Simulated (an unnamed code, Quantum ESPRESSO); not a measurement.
# 1T-TiSe2, layer by layer, part 2 of 8

What does each added layer of 1T-TiSe2 bring in screening, and what does it do to the gap?

Quantum ESPRESSO 7.5; plane-wave DFT, PBE, GBRV ultrasoft pseudopotentials; geometry by the unnamed code with PAW datasets.

So far: Starting point; Geometry from the unnamed code, 1 layer.

## 3. Self-consistent run, 1 layer: no field

The zero-field run is the reference. tefield and dipfield are on already, so that all runs share k-points and boundary.

Level of this step: plane-wave DFT, PBE, GBRV ultrasoft pseudopotentials (Quantum ESPRESSO 7.5).

The input, n1.f0.in:

```
&control
  prefix = 'n1.f0'
  outdir = './out'
  pseudo_dir = './pseudo'
  calculation = 'scf'
  tprnfor = .true.
  tefield = .true.
  dipfield = .true.
/
&system
  ibrav = 0
  nat = 3
  ntyp = 2
  ecutwfc = 40
  ecutrho = 200
  occupations = 'smearing'
  smearing = 'fd'
  degauss = 0.004
  edir = 3
  emaxpos = 0.97
  eopreg = 0.04
  eamp = 0.0
  nbnd = 16
/
&electrons
  conv_thr = 1e-09
  mixing_beta = 0.4
  electron_maxstep = 120
  mixing_mode = 'plain'
/
ATOMIC_SPECIES
  Se  78.9710  se_pbe_v1.uspp.F.UPF
  Ti  47.8670  ti_pbe_v1.4.uspp.F.UPF
CELL_PARAMETERS angstrom
  3.53949315990686 0.00000000000000 0.00000000000000
  -1.76974657995343 3.06529099300060 -0.00000000000000
  0.00000000000000 -0.00000000000000 20.40493759120000
ATOMIC_POSITIONS crystal
  Se  0.666666666667 0.333333333333 0.424083632500
  Ti  -0.000000000000 -0.000000000000 0.499999988612
  Se  0.333333333333 0.666666666667 0.575916378888
K_POINTS automatic
  12 12 1 0 0 0
```

Started as:

```sh
> OMP_NUM_THREADS=1 mpirun -n 8 pw.x -nk 8 -in n1.f0.in > n1.f0.out
```

What it wrote:

```text
Program PWSCF v.7.5 starts
[citation notice left out]

     Parallel version (MPI & OpenMP), running on       8 processor cores
     Number of MPI processes:                 8
     Threads/MPI process:                     1

     MPI processes distributed on     1 nodes
[...]
Current dimensions of program PWSCF are:
     Max number of different atomic species (ntypx) = 10
     Max number of k-points (npk) =  40000
     Max angular momentum in pseudopotentials (lmaxx) =  4
     Presently no symmetry can be used with electric field

     K-points division:     npool     =       8
     Subspace diagonalization in iterative solution of the eigenvalue problem:
     a serial algorithm will be used

     G-vector sticks info
     --------------------
     sticks:   dense  smooth     PW     G-vecs:    dense   smooth      PW
     Sum         613     499    163                71141    51269    9719

     Using Slab Decomposition

     bravais-lattice index     =            0
     lattice parameter (alat)  =       6.6887  a.u.
     unit-cell volume          =    1493.9796 (a.u.)^3
     number of atoms/cell      =            3
     number of atomic types    =            2
     number of electrons       =        24.00
     number of Kohn-Sham states=           16
     kinetic-energy cutoff     =      40.0000  Ry
     charge density cutoff     =     200.0000  Ry
     scf convergence threshold =      1.0E-09
     mixing beta               =       0.4000
     number of iterations used =            8  plain     mixing
     Exchange-correlation=  SLA  PW   PBX  PBC
                           (   1   4   3   4   0   0   0)

     celldm(1)=   6.688673  celldm(2)=   0.000000  celldm(3)=   0.000000
     celldm(4)=   0.000000  celldm(5)=   0.000000  celldm(6)=   0.000000

     crystal axes: (cart. coord. in units of alat)
               a(1) = (   1.000000   0.000000   0.000000 )
               a(2) = (  -0.500000   0.866025  -0.000000 )
               a(3) = (   0.000000  -0.000000   5.764932 )

     reciprocal axes: (cart. coord. in units 2 pi/alat)
               b(1) = (  1.000000  0.577350  0.000000 )
               b(2) = ( -0.000000  1.154701  0.000000 )
               b(3) = ( -0.000000  0.000000  0.173463 )

     PseudoPot. # 1 for Se read from file:
     ./pseudo/se_pbe_v1.uspp.F.UPF
     Pseudo is Ultrasoft + core correction, Zval =  6.0
     Generated by new atomic code, or converted to UPF format
     Using radial grid of  877 points,  6 beta functions with:
                l(1) =   0
                l(2) =   0
                l(3) =   1
                l(4) =   1
                l(5) =   2
                l(6) =   2
     Q(r) pseudized with  8 coefficients,  rinner =    1.300   1.300   1.300
                                                       1.300   1.300

     PseudoPot. # 2 for Ti read from file:
     ./pseudo/ti_pbe_v1.4.uspp.F.UPF
     Pseudo is Ultrasoft + core correction, Zval = 12.0
     Generated by new atomic code, or converted to UPF format
     Using radial grid of  851 points,  6 beta functions with:
                l(1) =   0
                l(2) =   0
                l(3) =   1
                l(4) =   1
                l(5) =   2
                l(6) =   2
     Q(r) pseudized with  6 coefficients,  rinner =    1.000   1.000   1.000
                                                       1.000   1.000

     atomic species   valence    mass     pseudopotential
     Se                6.00    78.97100     Se( 1.00)
     Ti               12.00    47.86700     Ti( 1.00)

     No symmetry found

   Cartesian axes

     site n.     atom                  positions (alat units)
         1        Se     tau(   1) = (   0.5000000   0.2886751   2.4448133  )
         2        Ti     tau(   2) = (   0.0000000  -0.0000000   2.8824660  )
         3        Se     tau(   3) = (  -0.0000000   0.5773503   3.3201188  )

     number of k points=    74  Fermi-Dirac smearing, width (Ry)=  0.0040
                       cart. coord. in units 2pi/alat
        k(    1) = (   0.0000000   0.0000000   0.0000000), wk =   0.0138889
        k(    2) = (   0.0000000   0.0962250   0.0000000), wk =   0.0277778
        k(    3) = (   0.0000000   0.1924501   0.0000000), wk =   0.0277778
        k(    4) = (   0.0000000   0.2886751   0.0000000), wk =   0.0277778
        k(    5) = (   0.0000000   0.3849002   0.0000000), wk =   0.0277778
        k(    6) = (   0.0000000   0.4811252   0.0000000), wk =   0.0277778
        k(    7) = (   0.0000000  -0.5773503   0.0000000), wk =   0.0138889
        k(    8) = (   0.0833333   0.0481125   0.0000000), wk =   0.0277778
        k(    9) = (   0.0833333   0.1443376   0.0000000), wk =   0.0277778
        k(   10) = (   0.0833333   0.2405626   0.0000000), wk =   0.0277778
[...]
k(   74) = (  -0.5000000  -0.8660254   0.0000000), wk =   0.0138889

     Dense  grid:    71141 G-vectors     FFT dimensions: (  32,  32, 180)

     Smooth grid:    51269 G-vectors     FFT dimensions: (  27,  27, 160)

     Initial potential from superposition of free atoms

     starting charge      22.9998, renormalised to      24.0000

     negative rho (up, down):  4.335E-03 0.000E+00

     Adding external electric field

     Computed dipole along edir(3) :
        Dipole               -0.0000 Ry au,         -0.0000 Debye
        Dipole field         -0.0000 Ry au,

        Potential amp.        0.0000 Ry
        Total length         37.0174 bohr

     Starting wfcs are   18 randomized atomic wfcs

     Self-consistent Calculation

     iteration #  1     ecut=    40.00 Ry     beta= 0.40
     Davidson diagonalization with overlap
     ethr =  1.00E-02,  avg # of iterations =  2.0

     negative rho (up, down):  4.215E-03 0.000E+00

     Adding external electric field

     Computed dipole along edir(3) :
        Dipole               -0.0004 Ry au,         -0.0011 Debye
        Dipole field         -0.0000 Ry au,

        Potential amp.        0.0003 Ry
        Total length         37.0174 bohr

     total energy              =    -206.64693398 Ry
     estimated scf accuracy    <       0.24095914 Ry

     iteration #  2     ecut=    40.00 Ry     beta= 0.40
[...]
negative rho (up, down):  4.268E-03 0.000E+00

[...]
Dipole                0.0004 Ry au,          0.0010 Debye
[...]
total energy              =    -206.65791158 Ry
     estimated scf accuracy    <       0.26436042 Ry

     iteration #  3     ecut=    40.00 Ry     beta= 0.40
[...]
negative rho (up, down):  4.256E-03 0.000E+00

[...]
Dipole               -0.0008 Ry au,         -0.0020 Debye
[...]
total energy              =    -206.69743177 Ry
     estimated scf accuracy    <       0.04031386 Ry

     iteration #  4     ecut=    40.00 Ry     beta= 0.40
[...]
negative rho (up, down):  4.233E-03 0.000E+00

[...]
Dipole                0.0057 Ry au,          0.0144 Debye
[...]
total energy              =    -206.70247431 Ry
     estimated scf accuracy    <       0.00153081 Ry

     iteration #  5     ecut=    40.00 Ry     beta= 0.40
[...]
negative rho (up, down):  4.266E-03 0.000E+00

[...]
Dipole               -0.0070 Ry au,         -0.0179 Debye
[...]
total energy              =    -206.70274262 Ry
     estimated scf accuracy    <       0.00031259 Ry

     iteration #  6     ecut=    40.00 Ry     beta= 0.40
[...]
negative rho (up, down):  4.276E-03 0.000E+00

[...]
Dipole                0.0005 Ry au,          0.0013 Debye
[...]
total energy              =    -206.70275358 Ry
     estimated scf accuracy    <       0.00028950 Ry

     iteration #  7     ecut=    40.00 Ry     beta= 0.40
[...]
negative rho (up, down):  4.283E-03 0.000E+00

[...]
Dipole                0.0004 Ry au,          0.0011 Debye
[...]
total energy              =    -206.70278860 Ry
     estimated scf accuracy    <       0.00008239 Ry

     iteration #  8     ecut=    40.00 Ry     beta= 0.40
[...]
negative rho (up, down):  4.290E-03 0.000E+00

[...]
Dipole                0.0000 Ry au,          0.0000 Debye
[...]
total energy              =    -206.70280551 Ry
     estimated scf accuracy    <       0.00000106 Ry

     iteration #  9     ecut=    40.00 Ry     beta= 0.40
[...]
negative rho (up, down):  4.294E-03 0.000E+00

[...]
Dipole               -0.0001 Ry au,         -0.0003 Debye
[...]
total energy              =    -206.70280996 Ry
     estimated scf accuracy    <       0.00000059 Ry

     iteration # 10     ecut=    40.00 Ry     beta= 0.40
[...]
negative rho (up, down):  4.297E-03 0.000E+00

[...]
Dipole               -0.0000 Ry au,         -0.0001 Debye
[...]
total energy              =    -206.70281004 Ry
     estimated scf accuracy    <       0.00000015 Ry

     iteration # 11     ecut=    40.00 Ry     beta= 0.40
[...]
negative rho (up, down):  4.299E-03 0.000E+00

[...]
Dipole                0.0000 Ry au,          0.0001 Debye
[...]
total energy              =    -206.70281006 Ry
     estimated scf accuracy    <       0.00000001 Ry

     iteration # 12     ecut=    40.00 Ry     beta= 0.40
[...]
negative rho (up, down):  4.301E-03 0.000E+00

[...]
Dipole                0.0000 Ry au,          0.0000 Debye
[...]
total energy              =    -206.70281007 Ry
     estimated scf accuracy    <          4.1E-09 Ry

     iteration # 13     ecut=    40.00 Ry     beta= 0.40
[...]
negative rho (up, down):  4.303E-03 0.000E+00

[...]
Dipole               -0.0001 Ry au,         -0.0003 Debye
[...]
End of self-consistent calculation

          k = 0.0000 0.0000 0.0000 (  6401 PWs)   bands (ev):

   -59.1073 -35.3295 -35.3139 -35.3139 -15.0724 -14.1554  -5.9277  -3.6346
    -3.6346  -2.8614  -1.0038  -1.0038  -0.9879  -0.9879  -0.6461   2.0195

          k = 0.0000 0.0962 0.0000 (  6411 PWs)   bands (ev):

   -59.1068 -35.3282 -35.3196 -35.3152 -15.0002 -14.1219  -5.8378  -3.9562
    -3.6149  -2.6169  -1.8512  -1.5230  -0.8705  -0.5084  -0.3603   1.6353

          k = 0.0000 0.1925 0.0000 (  6379 PWs)   bands (ev):

   -59.1055 -35.3354 -35.3248 -35.3188 -14.7936 -14.0280  -5.5829  -4.4774
    -3.5743  -3.0297  -2.3816  -1.9945  -0.9807  -0.1656  -0.1000   1.1192

          k = 0.0000 0.2887 0.0000 (  6378 PWs)   bands (ev):

   -59.1037 -35.3567 -35.3236 -35.3202 -14.4853 -13.8937  -5.2490  -4.9627
    -4.1551  -3.5645  -2.4988  -2.3275  -1.1703  -0.0332   0.0617   1.0971

          k = 0.0000 0.3849 0.0000 (  6360 PWs)   bands (ev):

   -59.1019 -35.3779 -35.3285 -35.3156 -14.1369 -13.7524  -5.6115  -5.1661
    -4.5197  -3.6255  -2.8893  -2.4826  -1.3389  -0.0502   0.1727   1.4998

          k = 0.0000 0.4811 0.0000 (  6374 PWs)   bands (ev):

   -59.1006 -35.3934 -35.3321 -35.3123 -13.8448 -13.6459  -6.2268  -5.4045
    -4.2192  -3.7125  -3.2314  -2.5186  -1.4452  -0.0984   0.2380   1.8725

[...]
the Fermi energy is    -1.4838 ev

!    total energy              =    -206.70281007 Ry
     estimated scf accuracy    <          7.1E-10 Ry
     smearing contrib. (-TS)   =      -0.00064995 Ry
     internal energy E=F+TS    =    -206.70216012 Ry

     The total energy is F=E-TS. E is the sum of the following terms:
     one-electron contribution =    -808.53066502 Ry
     hartree contribution      =     404.30752692 Ry
     xc contribution           =     -77.42951631 Ry
     ewald contribution        =     274.95049430 Ry
     electric field correction =       0.00000000 Ry

     convergence has been achieved in  13 iterations

     negative rho (up, down):  4.303E-03 0.000E+00

     Forces acting on atoms (cartesian axes, Ry/au):

     atom    1 type  1   force =    -0.00000003   -0.00000005   -0.00016121
     atom    2 type  2   force =     0.00000009    0.00000007   -0.00000844
     atom    3 type  1   force =    -0.00000006   -0.00000002    0.00016965

     Total force =     0.000234     Total SCF correction =     0.000148
     SCF correction compared to forces is large: reduce conv_thr to get better values

[...]
=------------------------------------------------------------------------------=
   JOB DONE.
=------------------------------------------------------------------------------=
```

This step gave:

| Item | Value |
| --- | --- |
| free energy | -2812.3350 eV |
| energy at zero smearing | -2812.3306 eV |
| Fermi energy | -1.484 eV |
| dipole along the normal | -6.25e-5 e·Å |
| valence top, on the run's zero | -1.004 eV |
| conduction bottom, on the run's zero | -1.486 eV |

By band count these two levels touch or overlap: there is no gap, and they are no band edges.

The run needed 13 iterations to bring the estimated error under 1e-09 Ry.

## 4. Electrostatic potential, 1 layer

plot_num = 11 writes the bare and Hartree potential. It leaves out exchange and correlation, which fade slowly, so it flattens close to the surface.

The input, n1.f0.pot.in:

```
&inputpp
  prefix = 'n1.f0'
  outdir = './out'
  filplot = 'n1.f0.pot.dat'
  plot_num = 11
/
```

Started as:

```sh
> OMP_NUM_THREADS=1 mpirun -n 8 pp.x -in n1.f0.pot.in > n1.f0.pot.out
```

What it wrote:

```text
[banner, memory and clock lines left out]
Program POST-PROC v.7.5 starts

          URL

     ./out/n1.f0.save/

     IMPORTANT: XC functional enforced from input :
     Exchange-correlation= PBE
                           (   1   4   3   4   0   0   0)
     Any further DFT definition will be discarded
     Please, verify this is what you really want

     negative rho (up, down):  4.303E-03 0.000E+00

     Adding external electric field

     Computed dipole along edir(3) :
        Dipole               -0.0001 Ry au,         -0.0003 Debye
        Dipole field         -0.0000 Ry au,

        Potential amp.        0.0001 Ry
        Total length         37.0174 bohr

     Calling punch_plot, plot_num =  11

     Adding external electric field

     Computed dipole along edir(3) :
        Dipole               -0.0001 Ry au,         -0.0003 Debye
        Dipole field         -0.0000 Ry au,

        Potential amp.        0.0001 Ry
        Total length         37.0174 bohr

     Writing data to file  n1.f0.pot.dat
     Message from routine chdens:
     namelist plot not found or invalid, exiting
```

Read from the output:

* work function of the upper face: 5.360 eV
* slope of the potential above: 2.22e-5 eV/Å
* upper vacuum line continued to the top atoms, over the Fermi level: 5.360 eV
* work function of the lower face: 5.359 eV
* slope of the potential below: -2.03e-5 eV/Å
* lower vacuum line continued to the bottom atoms, over the Fermi level: 5.359 eV

Electrostatic potential energy of an electron, with the sawtooth; zero at the Fermi level. Table of potential energy, planar mean by z:

| z (Å) | potential energy, planar mean (eV) |
| --- | --- |
| 0.0 | 5.36 |
| 0.5 | 5.36 |
| 1.0 | 5.36 |
| 1.5 | 5.36 |
| 2.0 | 5.36 |
| 2.5 | 5.36 |
| 3.0 | 5.36 |
| 3.5 | 5.36 |
| 4.0 | 5.36 |
| 4.5 | 5.36 |
| 5.0 | 5.36 |
| 5.5 | 5.35 |
| 6.0 | 5.34 |
| 6.5 | 5.28 |
| 7.0 | 5.03 |
| 7.5 | 3.87 |
| 8.0 | -1.36 |
| 8.5 | -12.2 |
| 9.0 | -10.1 |
| 9.5 | -4.97 |
| 10.0 | -11.9 |
| 10.5 | -10.5 |
| 11.0 | -4.66 |
| 11.5 | -11.6 |
| 12.0 | -10.6 |
| 12.5 | 0.338 |
| 13.0 | 4.24 |
| 13.5 | 5.11 |
| 14.0 | 5.30 |
| 14.5 | 5.35 |
| 15.0 | 5.36 |
| 15.5 | 5.36 |
| 16.0 | 5.36 |
| 16.5 | 5.36 |
| 17.0 | 5.36 |
| 17.5 | 5.36 |
| 18.0 | 5.36 |
| 18.5 | 5.36 |
| 19.0 | 5.36 |
| 19.5 | 5.36 |
| 20.0 | 5.36 |

## 5. Self-consistent run, 1 layer: field 0.1 V/Å

eamp is the field in Hartree atomic units (1 a.u. = 51.42 V/Å). With dipfield on, it is the field in the vacuum beside an isolated sheet. The run starts from the density of the one before.

n1.f1.in is the input of step 3 with these lines changed:

```diff
@@ -1,3 +1,3 @@
 &control
-  prefix = 'n1.f0'
+  prefix = 'n1.f1'
   outdir = './out'
@@ -21,3 +21,3 @@
   eopreg = 0.04
-  eamp = 0.0
+  eamp = 0.00194469
   nbnd = 16
@@ -29,2 +29,3 @@
   mixing_mode = 'plain'
+  startingpot = 'file'
 /
```

Started as:

```sh
> cp -r out/n1.f0.save out/n1.f1.save
> OMP_NUM_THREADS=1 mpirun -n 8 pw.x -nk 8 -in n1.f1.in > n1.f1.out
```

What it wrote:

```text
[banner, memory and clock lines left out]
Program PWSCF v.7.5 starts
[...]
number of electrons       =        24.00
     number of Kohn-Sham states=           16
     kinetic-energy cutoff     =      40.0000  Ry
     charge density cutoff     =     200.0000  Ry
[...]
number of k points=    74  Fermi-Dirac smearing, width (Ry)=  0.0040
[...]
Dense  grid:    71141 G-vectors     FFT dimensions: (  32,  32, 180)
[...]
The initial density is read from file :
[...]
negative rho (up, down):  4.303E-03 0.000E+00
[...]
Starting wfcs are   18 randomized atomic wfcs
[...]
negative rho (up, down):  4.299E-03 0.000E+00
[...]
estimated scf accuracy    <       0.01203680 Ry
[...]
negative rho (up, down):  4.294E-03 0.000E+00
[...]
estimated scf accuracy    <       0.15499129 Ry
[...]
negative rho (up, down):  4.295E-03 0.000E+00
[...]
estimated scf accuracy    <       0.00042014 Ry
[...]
negative rho (up, down):  4.297E-03 0.000E+00
[...]
estimated scf accuracy    <       0.00000645 Ry
[...]
negative rho (up, down):  4.299E-03 0.000E+00
[...]
estimated scf accuracy    <       0.00000126 Ry
[...]
negative rho (up, down):  4.300E-03 0.000E+00
[...]
estimated scf accuracy    <       0.00000028 Ry
[...]
negative rho (up, down):  4.301E-03 0.000E+00
[...]
estimated scf accuracy    <       0.00000011 Ry
[...]
negative rho (up, down):  4.301E-03 0.000E+00
[...]
estimated scf accuracy    <       0.00000004 Ry
[...]
negative rho (up, down):  4.302E-03 0.000E+00
[...]
estimated scf accuracy    <          1.3E-09 Ry
[...]
negative rho (up, down):  4.302E-03 0.000E+00
[...]
estimated scf accuracy    <          1.1E-09 Ry
[...]
negative rho (up, down):  4.302E-03 0.000E+00
[...]
Computed dipole along edir(3) :
        Dipole                0.0603 Ry au,          0.1533 Debye
        Dipole field          0.0005 Ry au,
        E field amplitude [Ha a.u.]:  1.9447E-03
        Potential amp.        0.1064 Ry
        Total length         37.0174 bohr
[...]
the Fermi energy is    -1.4691 ev
!    total energy              =    -206.70292727 Ry
     estimated scf accuracy    <          1.6E-10 Ry
     smearing contrib. (-TS)   =      -0.00064991 Ry
     internal energy E=F+TS    =    -206.70227737 Ry
[...]
one-electron contribution =    -808.52980336 Ry
     hartree contribution      =     404.30672556 Ry
     xc contribution           =     -77.42948984 Ry
     ewald contribution        =     274.95049430 Ry
     electric field correction =      -0.00020403 Ry
     convergence has been achieved in  11 iterations
     negative rho (up, down):  4.302E-03 0.000E+00
[...]
Total force =     0.001061     Total SCF correction =     0.000067
[...]
```

Read from the output:

* free energy: -2812.3366 eV
* energy at zero smearing: -2812.3322 eV
* Fermi energy: -1.469 eV
* dipole along the normal: 0.03192 e·Å
* valence top, on the run's zero: -0.9892 eV
* conduction bottom, on the run's zero: -1.471 eV

By band count these two levels touch or overlap: there is no gap, and they are no band edges.

## 6. Potential by pp.x, 1 layer

The input, n1.f1.pot.in:

```
&inputpp
  prefix = 'n1.f1'
  outdir = './out'
  filplot = 'n1.f1.pot.dat'
  plot_num = 11
/
```

Started as:

```sh
> OMP_NUM_THREADS=1 mpirun -n 8 pp.x -in n1.f1.pot.in > n1.f1.pot.out
```

Numbers from this step:

```
slope of the potential above                                          : 0.1000 eV/Å
upper vacuum line continued to the top atoms, over the Fermi level    : 5.249 eV
slope of the potential below                                          : 0.09997 eV/Å
lower vacuum line continued to the bottom atoms, over the Fermi level : 5.471 eV
```

The slope in the vacuum is 0.100 eV/Å for an applied 0.10 V/Å, as it should be.

[end of part 2 of 8]

[Logs are printed without paths, hosts, clocks, repeated set-up lines and the standing remarks that a program may print on its own settings, such as how far it seeks lower states.]

[Hosts, paths, dates, database ids (printed as entryN), source tags and the programs' standing remarks are cut or masked in the printed files.]

[Maps of the electrostatic potential energy from the unnamed code leave out the sawtooth potential of an applied field or a dipole correction, so their vacuum need not be flat; planar profiles and work functions include it.]
